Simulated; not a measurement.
# 1 ML Fe on Pt(111), fcc site, 3 substrate layers: parallel and opposed starts, part 2 of 2

Does 1 ML Fe on Pt(111), fcc site, 3 substrate layers prefer parallel or opposed moments?

Plane-wave spin-polarised DFT; first run at PBE; each input names its own settings.

So far: Starting point; A first, coarse relaxation; Relaxing the structure.

## 4. Order 1, typed as ferro +

Level of this step: PBE; plane-wave spin-polarised DFT, collinear, PAW, self-consistent single point; PAW set soft_1.

A self-consistent run from these starting moments shows which magnetic state they lead to.

All moments start parallel, the simplest order.

File input.yaml:

```yaml
crystal:
  lattice:
    - [2.77313106, 2.9e-07, 0.0]
    - [-1.38656578, 2.4016018, 0.0]
    - [0.0, 0.0, 20.635847]
  atoms:
    - { symbol: Pt, position: [0.0, 0.0, 0.33365172] }
    - { symbol: Pt, position: [0.66666667, 0.33333333, 0.44740429] }
    - { symbol: Pt, position: [0.33333333, 0.66666667, 0.56307972] }
    - { symbol: Fe, position: [0.0, 0.0, 0.66346827], spin: 2.8 }
magnetization:
  spin_polarized: true
kpoints:
  mp_grid: { grid: [14, 14, 1] }
hamiltonian:
  xc: pbe
  pseudopotentials: { kind: paw, paw: { folder: soft_1 } }
scf:
  occupations: { method: fermi_dirac, width: 0.15 }
  lower_state_search: "off"
checkpoint:
  write: ground.run
  compress: false
  write_wavefunctions: false
  write_every: 100000
```

The run is started by

```
> dft run input.yaml --threads 4 --pin off --max-ram 8192MiB --backend cpu --events-out ev --progress --plain --runs-dir out
```

Numbers of over 12 decimals in the logs are rounded to 6 here.

The program printed:

```text
[...]
Crystal: 4 atoms, lattice volume = 137.434 Å³
Basis set: ecut = 420 eV, 2697 PW (Γ)
Bands: 45, of which v1, the nominal top of the filled ones, is band 35 counted from 1 (34 counted from 0)
Symmetry: 6 space group operations
[...]
k-points: 24 of 196 (time reversal used)
[...]
Starting moments: Σ|m| = 2.8 μB on 1 of 4 sites
[...]
SCF iter   1: F=—  HF=-42059.533598 eV  |F-HF|=—  |Δ(HF+E_count)|=         —  Δρ=1.82e-1 (↑6.04e-2 ↓1.82e-1)  dr2=3.90e2  dr2_m=6.92e0  M=0.472 μB ∫|m|=0.569 μB  β_m=0.30  ethr=3.10e-3  ⟨swp⟩=8.6  Hψ=9539  notcnv=0  defer=3
[...]
SCF iter  17: F=-42053.405923 eV  HF=-42053.405923 eV  |F-HF|=1.08e-8  |Δ(HF+E_count)|=   2.33e-8  Δρ=1.88e-6 (↑1.88e-6 ↓1.08e-6)  dr2=1.21e-8  dr2_m=4.75e-10  M=3.245 μB ∫|m|=3.481 μB  ethr=1.43e-10  ⟨swp⟩=3.0  Hψ=4737  notcnv=0
SCF 1 converged in 17 iterations: F = -42053.405923 eV  dr2 = 1.21e-8
[...]
SCF converged after 17 iterations
Magnetization: 3.2450 μB (36.6225 up, 33.3775 down)
Absolute magnetization: 3.4832 μB (∫|ρ↑−ρ↓|, with the PAW one-centre terms)
[...]
Per-site moments (μB) at R_I (Å): [(-0.030931, 1.143917), (-0.00693834, 1.143917), (0.250937, 1.080006), (3.023953, 1.080006)]
Free energy (F): -42053.405923 eV
[...]
Internal energy: -42052.995146 eV  (E = F + TS)
E sigma→0 (E₀):  -42053.200535 eV
Entropy (-TS):   -0.410777 eV (-102.694 meV/atom)
Fermi energy:    6.289562 eV
[...]
```

The job ended after 11 s (4 threads of Arm Neoverse V1, shared host; peak memory 0.52 GiB).

The column dr2 measures how far the density is from self-consistency, as an energy; F and HF (Harris–Foulkes) agree once it is small.

Site moment by atom:

| atom | site moment (μB) |
| --- | --- |
| Pt1 | -0.03 |
| Pt2 | -0.01 |
| Pt3 | 0.25 |
| Fe4 | 3.02 |

The run ends ferromagnetic, with moments up to 3.02 μB.

## 5. Order 2, typed as antiferro q=(0,1/2,0) +−

Wavevectors q are in fractions of the reciprocal vectors of the first cell as typed.

Opposed moments come next; the k mesh has the same density, so that energies compare.

The cell is doubled to 8 atoms to hold this order.

input.yaml, the sections that differ from step 4:

```yaml
crystal:
  lattice:
    - [2.77313106, 2.9e-07, 0.0]
    - [-2.77313156, 4.8032036, 0.0]
    - [0.0, 0.0, 20.635847]
  atoms:
    - { symbol: Pt, position: [0.0, 0.0, 0.33365172] }
    - { symbol: Pt, position: [0.0, 0.5, 0.33365172] }
    - { symbol: Pt, position: [0.66666667, 0.166666665, 0.44740429] }
    - { symbol: Pt, position: [0.66666667, 0.666666665, 0.44740429] }
    - { symbol: Pt, position: [0.33333333, 0.333333335, 0.56307972] }
    - { symbol: Pt, position: [0.33333333, 0.833333335, 0.56307972] }
    - { symbol: Fe, position: [0.0, 0.0, 0.66346827], spin: 2.8 }
    - { symbol: Fe, position: [0.0, 0.5, 0.66346827], spin: -2.8 }
kpoints:
  mp_grid: { grid: [14, 7, 1] }
# magnetization, hamiltonian, scf, checkpoint: as in step 4
```

The program printed:

```text
[...]
Crystal: 8 atoms, lattice volume = 274.868 Å³
Basis set: ecut = 420 eV, 5365 PW (Γ)
Bands: 90, of which v1, the nominal top of the filled ones, is band 70 counted from 1 (69 counted from 0)
Symmetry: 2 space group operations
[...]
k-points: 32 of 98 (time reversal used)
[...]
Starting moments: Σ|m| = 5.6 μB on 2 of 8 sites
Starting magnetic order: antiferromagnet; a translation exchanges its spin sublattices: spin-degenerate at every k-point
[...]
SCF iter   1: F=—  HF=-84119.173347 eV  |F-HF|=—  |Δ(HF+E_count)|=         —  Δρ=1.36e-1 (↑1.36e-1 ↓1.36e-1)  dr2=7.97e2  dr2_m=1.37e1  M=0.000 μB ∫|m|=1.082 μB  β_m=0.30  ethr=3.10e-3  ⟨swp⟩=7.3  Hψ=12140  notcnv=0  defer=79
[...]
SCF iter  24: F=-84106.584117 eV  HF=-84106.584118 eV  |F-HF|=2.79e-8  |Δ(HF+E_count)|=   1.10e-7  Δρ=1.52e-6 (↑1.52e-6 ↓1.51e-6)  dr2=3.65e-8  dr2_m=2.88e-9  M=0.000 μB ∫|m|=6.589 μB  ethr=7.14e-11  ⟨swp⟩=3.0  Hψ=5982  notcnv=0
SCF 1 converged in 24 iterations: F = -84106.584117 eV  dr2 = 3.65e-8
[...]
SCF converged after 24 iterations
Magnetization: 0.0000 μB (70.0000 up, 70.0000 down)
Absolute magnetization: 6.5974 μB (∫|ρ↑−ρ↓|, with the PAW one-centre terms)
[...]
Per-site moments (μB) at R_I (Å): [(0.0074175, 1.143917), (-0.0074175, 1.143917), (0.044740, 1.143917), (-0.044740, 1.143917), (-0.055414, 1.080006), (0.055414, 1.080006), (2.947723, 1.080006), (-2.947723, 1.080006)]
Free energy (F): -84106.584117 eV
[...]
Internal energy: -84105.684641 eV  (E = F + TS)
E sigma→0 (E₀):  -84106.134379 eV
Entropy (-TS):   -0.899476 eV (-112.435 meV/atom)
Fermi energy:    6.296117 eV
[...]
```

Wall time 35 s (4 threads); peak memory 1.3 GiB; 2.3 min of CPU time.

Site moment by atom:

| atom | site moment (μB) |
| --- | --- |
| Pt1 | 0.01 |
| Pt2 | -0.01 |
| Pt3 | 0.04 |
| Pt4 | -0.04 |
| Pt5 | -0.06 |
| Pt6 | 0.06 |
| Fe7 | 2.95 |
| Fe8 | -2.95 |

The run ends antiferromagnetic, with moments up to 2.95 μB, 28.5 meV an atom above the first run in free energy.

## 6. Ranking

Lowest of the starts tried; no proof of the ground state. Ranking, by row:

| typed order | final state | order kept | energy over the lowest (meV an atom) | energy (meV a magnetic atom) | largest moment (μB) | net moment (μB a cell) | atoms |
| --- | --- | --- | --- | --- | --- | --- | --- |
| ferro + | ferromagnetic | yes | 0 | 0 | 3.024 | 3.245 | 4 |
| antiferro q=(0,1/2,0) +- | antiferromagnetic | yes | 28.47 | 113.9 | 2.948 | 0 | 8 |

## 7. Outcome

```yaml
lowest_state_found: ferromagnetic (typed ferro +)
largest_site_moment_in_that_state: 3.02 μB
net_moment_a_cell_in_that_state: 3.25 μB
next_state: antiferromagnetic, 114 meV a magnetic atom higher
```

**Reading.** Of the runs that finished, the ferromagnetic state from the start «ferro +» lies lowest, with moments up to 3.02 μB, 114 meV a magnetic atom below the next, an antiferromagnetic state. The moments on Fe change by no more than 3 % between the orders, so they keep their size. These are free energies at a smearing of 0.15 eV.

**Limits.** Only free energies at a smearing of 0.15 eV are compared; with states at the Fermi level the differences shift at zero width. Only the starts of this study were tried, which is no proof of the ground state: further patterns and wavevectors are not in the ranking. The program's own search for lower states was off in the run that this rests on.

[Logs and program files are shortened in this print: banners, set-up blocks, solver, clock and traceback lines can be left out without a mark of their own.]

[Logs are printed without paths, hosts, clocks, repeated set-up lines and the standing remarks that a program may print on its own settings, such as how far it seeks lower states.]

[Hosts, paths, dates, database ids (printed as entryN), source tags and the programs' standing remarks are cut or masked in the printed files.]

[Where a cell is said to come from a database of computed structures, the database is the Materials Project.]
